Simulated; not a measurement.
# Cl on Ni(111): change of the work function

Wanted: Δφ(θ) for Cl/Ni(111), starting from the fcc site.

Main program and level: unnamed code; plane-wave DFT, PBE, built-in PAW.

### 1. The starting structure

The cell holds 4 atoms: 4 Ni. Its edges and angles: a = 2.489 Å, b = 2.489 Å, c = 24.097 Å, α = 90.0°, β = 90.0°, γ = 60.0°. Vacuum lies along c.

### 2. The clean slab

The bare slab comes first, as the zero from which every change is counted. The two lowest layers are held at bulk places and the upper ones relax. The dipole correction removes the false field that a one-sided slab makes across the periodic vacuum, so each face gets a flat vacuum level of its own.

input.yaml

```yaml
crystal:
  lattice:
    - [2.4890158698, 0.0, 0.0]
    - [1.2445079349, 2.1555509736, 0.0]
    - [0.0, 0.0, 24.0968188426]
  atoms:
    - { symbol: Ni, position: [0.0, 0.0, 0.3734932839], spin: 0.7 }
    - { symbol: Ni, position: [0.3333333333, 0.3333333333, 0.4578310946], spin: 0.7 }
    - { symbol: Ni, position: [0.6666666667, 0.6666666667, 0.5421689054], spin: 0.7 }
    - { symbol: Ni, position: [0.0, 0.0, 0.6265067161], spin: 0.7 }
magnetization:
  spin_polarized: true
kpoints:
  mp_grid: { grid: [12, 12, 1] }
hamiltonian:
  xc: pbe
scf:
  occupations: { method: fermi_dirac, width: 0.1 }
  convergence: { dr2_threshold: 1.0e-08 }
efield:
  axis: 3
  dipole_correction: true
  ramp_position: 0.97
  ramp_width: 0.06
relax:
  f_tol: 0.02
  max_steps: 60
  constraints: [{ sites: [0, 1] }]
output:
  write_potential: true
  write_density: true
  volumetric_format: npy
```

Run with:

```console
$ dft run input.yaml --threads 4 --pin off --max-ram 6144MiB --backend cpu --events-out ev --progress --plain --runs-dir out
```

Numbers of over 12 decimals in the logs are rounded to 6 here.

What it wrote:

```text
Engine: dft, aarch64-unknown-linux-gnu
Pseudopotentials: kind: paw
Pseudopotential: Ni, paw, valence charge 18, recommended cutoff 420 eV (normal), Ni.paw
Functional definition: PBE
  parameter kappa = 0.804
  parameter beta = 0.066725
  exchange = pbe_x(kappa = kappa, mu = beta*pi^2/3)
  correlation = pbe_c(beta = beta)
Crystal: 4 atoms, lattice volume = 129.284 Å³
Basis set: ecut = 420 eV, 2439 PW (Γ), exchange–correlation on 36×36×324 points (8 copies of the dense FFT grid, shifted against one another)
Bands: 45, of which v1, the nominal top of the filled ones, is band 36 counted from 1 (35 counted from 0)
Symmetry: 6 space group operations
k-points: 19 of 144 (time reversal used)
Non-local potential: Ni, projectors of the file, l = 0: 3, l = 1: 2, l = 2: 3, l = 3: 1
PAW form: soft (Blöchl's): semilocal exchange-correlation on the pseudo side does not see the compensation charge
PAW one-centre angular grid: Ni, 590 points (default); XC on 64 Gauss nodes
Initial density: superposition of atomic densities (neutral atoms: chi_scale 0, normalization atom)
Starting moments: Σ|m| = 2.8 μB on 4 of 4 sites
Initial wavefunctions: pseudopotential atomic-orbital guess
Functional: x = pbe(κ = 0.804, μ = 0.219515), c = pbe(β = 0.066725)
SCF iter   1: F=—  HF=-23353.905145 eV  |F-HF|=—  |Δ(HF+E_count)|=         —  Δρ=2.86e-2 (↑1.12e-2 ↓2.86e-2)  dr2=2.62e0  dr2_m=2.76e-1  M=2.997 μB ∫|m|=3.146 μB  β_m=1.00  ethr=3.10e-3  p=0.000 e·Å  D=3.58e-13 V/Å  ΔV_dip=-0.00 eV  dr2_dipole=4.80e-7  V_vac-E_F(+/−)=7.25/7.25 eV  ⟨swp⟩=10.9  Hψ=8806  notcnv=0  defer=16
Mixer restart at iter 1: flushing history
efield: sawtooth ramp at fractional position 0.9700 (set: `efield.ramp_position`, or a place that a band, a saddle search or an elastic batch's reference lends), width 0.0600; the density the first Hamiltonian is built on has a dipole p = 0.000 e·Å; the dipole correction subtracts the counter field D = 3.58e-13 V/Å, which shifts the + side's vacuum level by -0.00 eV against the − side's; the planar-averaged density in the ramp window peaks in size at 7.6e-6 e/Å³
preconditioner: auto → LDOS  [metal: Δε(μ)=0.005 eV  Ē_g=7.174 eV  σ=0.100 eV  W_gap=0.01  n_scr=18 (ndim 8)  ℏωp=20.7 eV  f_vac=0.604  D(μ)=7.90/eV (n_scr^D=102)]
spin=Collinear: LDOS preconditioning applied to the charge; magnetization (m = ρ↑ − ρ↓) channel mixes plain (no charge-response kernel on spin).
SCF iter   2: F=—  HF=-23354.537091 eV  |F-HF|=—  |Δ(HF+E_count)|=   6.32e-1  Δρ=1.21e-2 (↑1.21e-2 ↓9.37e-3)  dr2=4.70e-1  dr2_m=6.08e-3  M=2.950 μB ∫|m|=3.239 μB  β_m=0.32  ethr=3.10e-3  p=-0.000 e·Å  D=-1.18e-5 V/Å  ΔV_dip=0.00 eV  dr2_dipole=1.68e-7  V_vac-E_F(+/−)=6.45/6.45 eV  ⟨swp⟩=2.3  Hψ=2954  notcnv=0  defer=39
density mixer auto → msr1: a metal under ldos (density of states about μ 3.85 of a free-electron gas's, 18 screened modes)
SCF iter   3: F=—  HF=-23355.900691 eV  |F-HF|=—  |Δ(HF+E_count)|=    1.36e0  Δρ=6.31e-3 (↑6.31e-3 ↓4.98e-3)  dr2=1.22e-1  dr2_m=5.55e-3  M=2.942 μB ∫|m|=3.263 μB  β_m=0.52  ethr=6.53e-4  p=-0.000 e·Å  D=-2.13e-7 V/Å  ΔV_dip=0.00 eV  dr2_dipole=6.03e-9  V_vac-E_F(+/−)=6.01/6.01 eV  ⟨swp⟩=3.0  Hψ=2841  notcnv=0  defer=40
SCF iter   4: F=—  HF=-23357.393574 eV  |F-HF|=—  |Δ(HF+E_count)|=         —  Δρ=6.98e-3 (↑4.12e-3 ↓6.98e-3)  dr2=1.03e-1  dr2_m=3.75e-3  M=2.826 μB ∫|m|=3.215 μB  β_m=0.52  ethr=1.70e-4  p=-0.000 e·Å  D=-2.46e-6 V/Å  ΔV_dip=0.00 eV  dr2_dipole=3.15e-9  V_vac-E_F(+/−)=5.44/5.44 eV  ⟨swp⟩=3.7  Hψ=3872  notcnv=0  defer=38
SCF iter   5: F=—  HF=-23357.642354 eV  |F-HF|=—  |Δ(HF+E_count)|=   2.49e-1  Δρ=4.88e-3 (↑1.50e-3 ↓4.88e-3)  dr2=3.19e-2  dr2_m=5.57e-3  M=2.736 μB ∫|m|=3.135 μB  β_m=0.76  ethr=1.43e-4  p=0.000 e·Å  D=1.02e-6 V/Å  ΔV_dip=-0.00 eV  dr2_dipole=4.32e-9  V_vac-E_F(+/−)=5.26/5.26 eV  ⟨swp⟩=2.4  Hψ=2763  notcnv=0  defer=40
SCF iter   6: F=—  HF=-23357.693928 eV  |F-HF|=—  |Δ(HF+E_count)|=   5.16e-2  Δρ=2.88e-3 (↑1.47e-3 ↓2.88e-3)  dr2=1.26e-2  dr2_m=1.52e-3  M=2.669 μB ∫|m|=3.070 μB  β_m=0.86  ethr=4.44e-5  p=-0.000 e·Å  D=-5.89e-6 V/Å  ΔV_dip=0.00 eV  dr2_dipole=2.14e-8  V_vac-E_F(+/−)=5.15/5.15 eV  ⟨swp⟩=2.2  Hψ=2708  notcnv=0  defer=40
SCF iter   7: F=—  HF=-23357.694448 eV  |F-HF|=—  |Δ(HF+E_count)|=   5.20e-4  Δρ=2.31e-3 (↑1.35e-3 ↓2.31e-3)  dr2=9.68e-3  dr2_m=5.46e-4  M=2.662 μB ∫|m|=3.065 μB  β_m=0.72  ethr=1.75e-5  p=0.000 e·Å  D=1.37e-5 V/Å  ΔV_dip=-0.00 eV  dr2_dipole=5.06e-8  V_vac-E_F(+/−)=5.06/5.06 eV  ⟨swp⟩=2.7  Hψ=3609  notcnv=0  defer=46
SCF iter   8: F=—  HF=-23357.693229 eV  |F-HF|=—  |Δ(HF+E_count)|=   1.22e-3  Δρ=4.06e-4 (↑1.85e-4 ↓4.06e-4)  dr2=3.64e-4  dr2_m=1.71e-5  M=2.660 μB ∫|m|=3.064 μB  β_m=0.68  ethr=1.34e-5  p=-0.000 e·Å  D=-3.62e-6 V/Å  ΔV_dip=0.00 eV  dr2_dipole=1.02e-8  V_vac-E_F(+/−)=5.09/5.09 eV  ⟨swp⟩=2.0  Hψ=2577  notcnv=0  defer=48
SCF iter   9: F=—  HF=-23357.693190 eV  |F-HF|=—  |Δ(HF+E_count)|=   3.90e-5  Δρ=1.79e-4 (↑7.00e-5 ↓1.79e-4)  dr2=3.02e-5  dr2_m=1.70e-5  M=2.661 μB ∫|m|=3.067 μB  β_m=0.69  ethr=5.05e-7  p=0.000 e·Å  D=3.89e-6 V/Å  ΔV_dip=-0.00 eV  dr2_dipole=1.53e-8  V_vac-E_F(+/−)=5.09/5.09 eV  ⟨swp⟩=3.2  Hψ=3585  notcnv=0  defer=48
SCF iter  10: F=—  HF=-23357.693186 eV  |F-HF|=—  |Δ(HF+E_count)|=   3.73e-6  Δρ=5.06e-5 (↑4.29e-5 ↓5.06e-5)  dr2=1.84e-6  dr2_m=2.32e-6  M=2.661 μB ∫|m|=3.067 μB  β_m=0.80  ethr=4.19e-8  p=-0.000 e·Å  D=-3.67e-6 V/Å  ΔV_dip=0.00 eV  dr2_dipole=5.53e-9  V_vac-E_F(+/−)=5.08/5.08 eV  ⟨swp⟩=2.1  Hψ=2621  notcnv=0  defer=48
SCF iter  11: F=—  HF=-23357.693187 eV  |F-HF|=—  |Δ(HF+E_count)|=   9.70e-7  Δρ=2.05e-5 (↑1.28e-5 ↓2.05e-5)  dr2=6.07e-7  dr2_m=1.91e-7  M=2.661 μB ∫|m|=3.067 μB  β_m=0.87  ethr=2.55e-9  p=0.000 e·Å  D=7.88e-6 V/Å  ΔV_dip=-0.00 eV  dr2_dipole=2.87e-8  V_vac-E_F(+/−)=5.08/5.08 eV  ⟨swp⟩=2.1  Hψ=2535  notcnv=0  defer=48
SCF iter  12: F=—  HF=-23357.693187 eV  |F-HF|=—  |Δ(HF+E_count)|=   2.51e-7  Δρ=1.80e-5 (↑1.51e-5 ↓1.80e-5)  dr2=9.33e-7  dr2_m=1.72e-8  M=2.661 μB ∫|m|=3.067 μB  β_m=0.65  ethr=8.43e-10  p=-0.000 e·Å  D=-1.24e-5 V/Å  ΔV_dip=0.00 eV  dr2_dipole=7.47e-8  V_vac-E_F(+/−)=5.08/5.08 eV  ⟨swp⟩=2.5  Hψ=3401  notcnv=0  defer=48
SCF iter  13: F=—  HF=-23357.693187 eV  |F-HF|=—  |Δ(HF+E_count)|=   2.13e-7  Δρ=3.08e-6 (↑2.15e-6 ↓3.08e-6)  dr2=3.91e-8  dr2_m=2.54e-9  M=2.661 μB ∫|m|=3.067 μB  β_m=0.82  ethr=8.43e-10  p=-0.000 e·Å  D=-2.09e-6 V/Å  ΔV_dip=0.00 eV  dr2_dipole=9.96e-9  V_vac-E_F(+/−)=5.08/5.08 eV  ⟨swp⟩=2.1  Hψ=2507  notcnv=0  defer=48
[...]
density mixer auto → msr1: a metal under ldos (density of states about μ 3.54 of a free-electron gas's, 18 screened modes)
SCF iter   3: F=—  HF=-23357.695252 eV  |F-HF|=—  |Δ(HF+E_count)|=   3.47e-6  Δρ=3.61e-4 (↑3.61e-4 ↓2.26e-4)  dr2=1.98e-4  dr2_m=3.76e-5  M=2.664 μB ∫|m|=3.069 μB  β_m=0.44  ethr=1.15e-6  p=0.001 e·Å  D=1.05e-3 V/Å  ΔV_dip=-0.03 eV  dr2_dipole=3.96e-5  V_vac-E_F(+/−)=5.05/5.08 eV  ⟨swp⟩=1.8  Hψ=2163  notcnv=0  defer=48
SCF iter   4: F=—  HF=-23357.695307 eV  |F-HF|=—  |Δ(HF+E_count)|=   5.46e-5  Δρ=1.71e-4 (↑1.71e-4 ↓1.57e-4)  dr2=3.30e-5  dr2_m=2.06e-5  M=2.663 μB ∫|m|=3.067 μB  β_m=0.46  ethr=2.74e-7  p=0.001 e·Å  D=8.26e-4 V/Å  ΔV_dip=-0.02 eV  dr2_dipole=2.43e-8  V_vac-E_F(+/−)=5.06/5.08 eV  ⟨swp⟩=1.5  Hψ=1921  notcnv=0  defer=48
SCF iter   5: F=—  HF=-23357.695322 eV  |F-HF|=—  |Δ(HF+E_count)|=   1.50e-5  Δρ=7.39e-5 (↑5.22e-5 ↓7.39e-5)  dr2=5.11e-6  dr2_m=4.02e-6  M=2.662 μB ∫|m|=3.067 μB  β_m=0.61  ethr=4.58e-8  p=0.000 e·Å  D=6.00e-4 V/Å  ΔV_dip=-0.01 eV  dr2_dipole=8.35e-7  V_vac-E_F(+/−)=5.07/5.08 eV  ⟨swp⟩=2.1  Hψ=2952  notcnv=0  defer=48
SCF iter   6: F=—  HF=-23357.695328 eV  |F-HF|=—  |Δ(HF+E_count)|=   6.07e-6  Δρ=4.54e-5 (↑4.33e-5 ↓4.54e-5)  dr2=5.56e-6  dr2_m=7.72e-7  M=2.661 μB ∫|m|=3.066 μB  β_m=0.57  ethr=7.10e-9  p=0.000 e·Å  D=4.49e-4 V/Å  ΔV_dip=-0.01 eV  dr2_dipole=1.56e-7  V_vac-E_F(+/−)=5.07/5.08 eV  ⟨swp⟩=3.1  Hψ=3518  notcnv=0  defer=48
SCF iter   7: F=—  HF=-23357.695328 eV  |F-HF|=—  |Δ(HF+E_count)|=   4.70e-7  Δρ=2.52e-5 (↑2.52e-5 ↓1.49e-5)  dr2=2.59e-6  dr2_m=2.45e-7  M=2.661 μB ∫|m|=3.065 μB  β_m=0.52  ethr=7.10e-9  p=0.000 e·Å  D=3.65e-4 V/Å  ΔV_dip=-0.01 eV  dr2_dipole=9.20e-7  V_vac-E_F(+/−)=5.07/5.08 eV  ⟨swp⟩=2.1  Hψ=2796  notcnv=0  defer=48
SCF iter   8: F=—  HF=-23357.695328 eV  |F-HF|=—  |Δ(HF+E_count)|=   1.08e-7  Δρ=1.02e-5 (↑9.82e-6 ↓1.02e-5)  dr2=4.18e-8  dr2_m=1.01e-7  M=2.661 μB ∫|m|=3.065 μB  β_m=0.69  ethr=3.59e-9  p=0.000 e·Å  D=3.80e-4 V/Å  ΔV_dip=-0.01 eV  dr2_dipole=2.27e-9  V_vac-E_F(+/−)=5.07/5.08 eV  ⟨swp⟩=2.4  Hψ=2355  notcnv=0  defer=48
SCF iter   9: F=—  HF=-23357.695329 eV  |F-HF|=—  |Δ(HF+E_count)|=   1.88e-7  Δρ=4.90e-6 (↑4.07e-6 ↓4.90e-6)  dr2=1.37e-7  dr2_m=1.16e-8  M=2.660 μB ∫|m|=3.065 μB  β_m=0.62  ethr=5.81e-11  p=0.000 e·Å  D=3.76e-4 V/Å  ΔV_dip=-0.01 eV  dr2_dipole=2.33e-9  V_vac-E_F(+/−)=5.07/5.08 eV  ⟨swp⟩=3.1  Hψ=3695  notcnv=0  defer=48
SCF iter  10: F=—  HF=-23357.695329 eV  |F-HF|=—  |Δ(HF+E_count)|=   1.76e-9  Δρ=2.50e-6 (↑2.50e-6 ↓2.27e-6)  dr2=2.53e-8  dr2_m=3.14e-9  M=2.660 μB ∫|m|=3.065 μB  β_m=0.56  ethr=5.81e-11  p=0.000 e·Å  D=3.70e-4 V/Å  ΔV_dip=-0.01 eV  dr2_dipole=7.75e-9  V_vac-E_F(+/−)=5.07/5.08 eV  ⟨swp⟩=2.3  Hψ=3262  notcnv=0  defer=48
SCF iter  11: F=—  HF=-23357.695329 eV  |F-HF|=—  |Δ(HF+E_count)|=   3.96e-9  Δρ=1.37e-6 (↑1.37e-6 ↓1.25e-6)  dr2=3.07e-9  dr2_m=1.07e-9  M=2.660 μB ∫|m|=3.065 μB  β_m=0.56  ethr=3.52e-11  p=0.000 e·Å  D=3.74e-4 V/Å  ΔV_dip=-0.01 eV  dr2_dipole=4.12e-10  V_vac-E_F(+/−)=5.07/5.08 eV  ⟨swp⟩=2.0  Hψ=2494  notcnv=0  defer=48
SCF iter  12: F=—  HF=-23357.695329 eV  |F-HF|=—  |Δ(HF+E_count)|=  3.27e-11  Δρ=9.58e-7 (↑9.58e-7 ↓4.74e-7)  dr2=1.33e-9  dr2_m=5.63e-10  M=2.660 μB ∫|m|=3.065 μB  β_m=0.78  ethr=4.27e-12  p=0.000 e·Å  D=3.75e-4 V/Å  ΔV_dip=-0.01 eV  dr2_dipole=6.93e-11  V_vac-E_F(+/−)=5.07/5.08 eV  ⟨swp⟩=2.1  Hψ=2475  notcnv=0  defer=48
SCF iter  13: F=—  HF=-23357.695329 eV  |F-HF|=—  |Δ(HF+E_count)|=   1.54e-9  Δρ=2.68e-6 (↑4.01e-7 ↓2.68e-6)  dr2=1.69e-8  dr2_m=1.71e-9  M=2.660 μB ∫|m|=3.065 μB  β_m=0.89  ethr=1.84e-12  p=0.000 e·Å  D=3.77e-4 V/Å  ΔV_dip=-0.01 eV  dr2_dipole=1.12e-11  V_vac-E_F(+/−)=5.07/5.08 eV  ⟨swp⟩=2.0  Hψ=2430  notcnv=0  defer=48
SCF iter  14: F=-23357.695329 eV  HF=-23357.695329 eV  |F-HF|=3.15e-9  |Δ(HF+E_count)|=  7.89e-10  Δρ=9.53e-7 (↑4.16e-7 ↓9.53e-7)  dr2=3.21e-9  dr2_m=1.09e-10  M=2.660 μB ∫|m|=3.065 μB  ethr=1.84e-12  p=0.000 e·Å  D=3.78e-4 V/Å  ΔV_dip=-0.01 eV  dr2_dipole=6.19e-10  V_vac-E_F(+/−)=5.07/5.08 eV  ⟨swp⟩=6.3  Hψ=10600  notcnv=0
SCF 3 converged in 14 iterations: F = -23357.695329 eV  dr2 = 3.21e-9
relax step   3: F+E_penalty+E_count = -23357.69532856 eV  Δ(F+E_penalty+E_count) = -7.170e-4 eV  max|allowed force component| = 2.492e-3 eV/Å  Δτ_max = 0.0193 Å  (14 SCF iters, accepted)
NSCF: frozen V_eff on 19 k-points
the band table was solved once a step of the walk had ended and its energy, with any forces and stress, was formed, with the checks that follow a solve (9208 applications of the Hamiltonian). They found nothing against the state; the energy, forces and stress were not computed again (output.eigenvalues in the input reference)
WARN: The output density's exchange-correlation potential varies sharply where the density is thin. Do not read a vacuum level from v_tot or v_xc, or from such a field of the output density. On a cell that repeats whose density bears no net charge and no dipole along the vacuum's axis use v_es (v_loc + v_h of the components); under efield.dipole_correction with no amplitude use v_es + v_field, which holds any externa [...]
SCF converged after 14 iterations
Magnetization: 2.6604 μB (37.3302 up, 34.6698 down)
Absolute magnetization: 3.0681 μB (∫|ρ↑−ρ↓|, with the PAW one-centre terms)
Spin contamination: 0.0397 ħ² per cell (⟨S²⟩ above its minimum at these occupations)
Per-site moments (μB) at R_I (Å): [(0.697093, 1.026719), (0.715500, 1.024444), (0.716982, 1.017614), (0.700574, 1.017614)]
Free energy (F): -23357.695329 eV
Harris-Foulkes:  -23357.695329 eV  (|F-HF|=3.15e-9)
Internal energy: -23357.459514 eV  (E = F + TS)
E sigma→0 (E₀):  -23357.577421 eV
Entropy (-TS):   -0.235815 eV (-58.954 meV/atom)
Fermi energy:    2.806611 eV
Dipole field:    D = 0.000420 V/Å  (p = 0.000300 e·Å, saw-weighted, corrected)
Work function:   Φ+ = 5.0720 eV   Φ− = 5.0821 eV
Levels:          The Fermi level and band energies are counted from a zero that moves with the ramp; work functions are not
--- Per-component energies (eV) ---
  E_band       = -2233.047890
  E_kinetic    = 1126.070206
  E_local      = -172553.846970  (includes V_loc(G=0)·N_el)
  E_nonlocal   = 2547.333296
  E_hartree    = 84594.354199
  E_xc         = -336.334423
  E_vxc        = -433.429848  (∫ρ·V_xc dr)
  E_paw        = -6522.740071  (= ΣΔE_a)
  E_vpaw       = -2107.890488  (= ΣTr[D̂ρ^β])
  E_aug_tail   = 0.002094  (compensation charges beyond the density's cutoff)
  E_efield     = 0.000000  (sawtooth field / dipole correction)
  E_vefield    = 0.000307  (∫n·V_field dr)
  E_ewald      = 67787.702154
  E_smearing   = -0.235815  (= −TS)
  E_closure    = -0.000000  (closes the sum)
  Σ components = -23357.695329   (vs F -23357.695329, Δ=0.00e0)
--- Forces (eV/Å), atoms counted from 1 ---
  atom   1  Ni    -0.00000000    -0.00000000     0.14360102
  atom   2  Ni    -0.00000000     0.00000000    -0.14452175
  atom   3  Ni     0.00000000    -0.00000000    -0.00158484
  atom   4  Ni     0.00000000     0.00000000     0.00249224
  max |Σ_I F_I| component: 1.33e-5 eV/Å
--- Band table (eV; the first three rows and the last of 38) ---
  k-point 0 ↑: bands = [... 32 lower, 1.4980, 1.6464, 1.6464, 2.0208, 2.0208, 2.1301, 2.1788, 2.1788, ... 5 higher]
  k-point 1 ↑: bands = [... 32 lower, 1.4402, 1.5080, 1.6627, 1.6938, 1.8504, 2.0182, 2.1827, 2.7997, ... 5 higher]
  k-point 2 ↑: bands = [... 32 lower, 1.2167, 1.3936, 1.5035, 1.6730, 2.0108, 2.1822, 2.1914, 3.6577, ... 5 higher]
  k-point 18 ↓: bands = [... 32 lower, 2.7441, 2.8850, 2.8850, 2.8927, 7.8453, 8.0826, 8.0958, 8.8517, ... 5 higher]
--- Relaxed structure (3 steps of the walk, 3 accepted, 0 SCFs on fresh bases) ---
  F+E_penalty+E_count = -23357.69532856 eV   max|allowed force component| = 2.492e-3 eV/Å
  atoms:
    - { symbol: Ni, position: [0.0, 0.0, 0.373493] }
    - { symbol: Ni, position: [0.333333, 0.333333, 0.4578310946] }
    - { symbol: Ni, position: [0.666667, 0.666667, 0.541888] }
    - { symbol: Ni, position: [0, 0.0, 0.625102] }
```

Wall time 46 s (4 threads of Arm Neoverse N1, shared host); peak memory 0.63 GiB.

Step by step:

```tsv
step	energy less that of the first step (eV)	largest force component (eV/Å)
1	0.0000	0.1468
2	-0.0014	0.0868
3	-0.0021	0.0025
```

The run keeps the 6 symmetry operations that it works with, so distortions that break them were not tested.

The atoms that moved most (Å):

```tsv
atom	dx	dy	dz	length
Ni4	0.000	0.000	-0.034	0.034
Ni3	0.000	0.000	-0.007	0.007
```

Final coordinates:

```xyz
4
Lattice="2.4890 0.0000 0.0000 1.2445 2.1556 0.0000 0.0000 0.0000 24.0968" Properties=species:S:1:pos:R:3
Ni    0.0000    0.0000    9.0000
Ni    1.2445    0.7185   11.0323
Ni    2.4890    1.4370   13.0578
Ni    0.0000    0.0000   15.0630
```

Numbers from this step:

- energy at zero smearing: -23357.5774 eV
- total moment: 2.660 μB
- site moments: 0.6971, 0.7155, 0.7170, 0.7006 μB
- work function, upper face: 5.072 eV
- dipole along the normal: 3.00e-4 e·Å

Running mean over 2.032 Å of the planar mean; the ramp of the sawtooth is left out. The electron's electrostatic potential energy less the Fermi level by z:

```tsv
z (Å)	electron's electrostatic potential energy less the Fermi level (eV)
3.0	5.08
3.5	5.08
4.0	5.08
4.5	5.08
5.0	5.08
5.5	5.07
6.0	5.03
6.5	4.90
7.0	4.40
7.5	2.24
8.0	-3.19
8.5	-8.38
9.0	-10.0
9.5	-10.3
10.0	-10.3
10.5	-10.4
11.0	-10.4
11.5	-10.4
12.0	-10.5
12.5	-10.5
13.0	-10.4
13.5	-10.5
14.0	-10.6
14.5	-10.5
15.0	-10.2
15.5	-8.78
16.0	-3.97
16.5	1.74
17.0	4.26
17.5	4.85
18.0	5.01
18.5	5.06
19.0	5.07
19.5	5.07
20.0	5.07
20.5	5.07
21.0	5.07
```

Site moment by atom:

```tsv
atom	site moment (μB)
Ni1	0.697
Ni2	0.716
Ni3	0.717
Ni4	0.701
```

The relaxation took 3 steps and lowered the energy by 0.0021 eV; the largest force on the free atoms ends at 0.0025 eV/Å.

The work function of the upper face is 5.07 eV.

(Part 1 of 3 ends here.)

[Logs are printed without paths, hosts, clocks, repeated set-up lines and the standing remarks that a program may print on its own settings, such as how far it seeks lower states.]

[Hosts, paths, dates, database ids (printed as entryN), source tags and the programs' standing remarks are cut or masked in the printed files.]

[Maps of the electrostatic potential energy from the program leave out the sawtooth potential of an applied field or a dipole correction, so their vacuum need not be flat; planar profiles and work functions include it.]
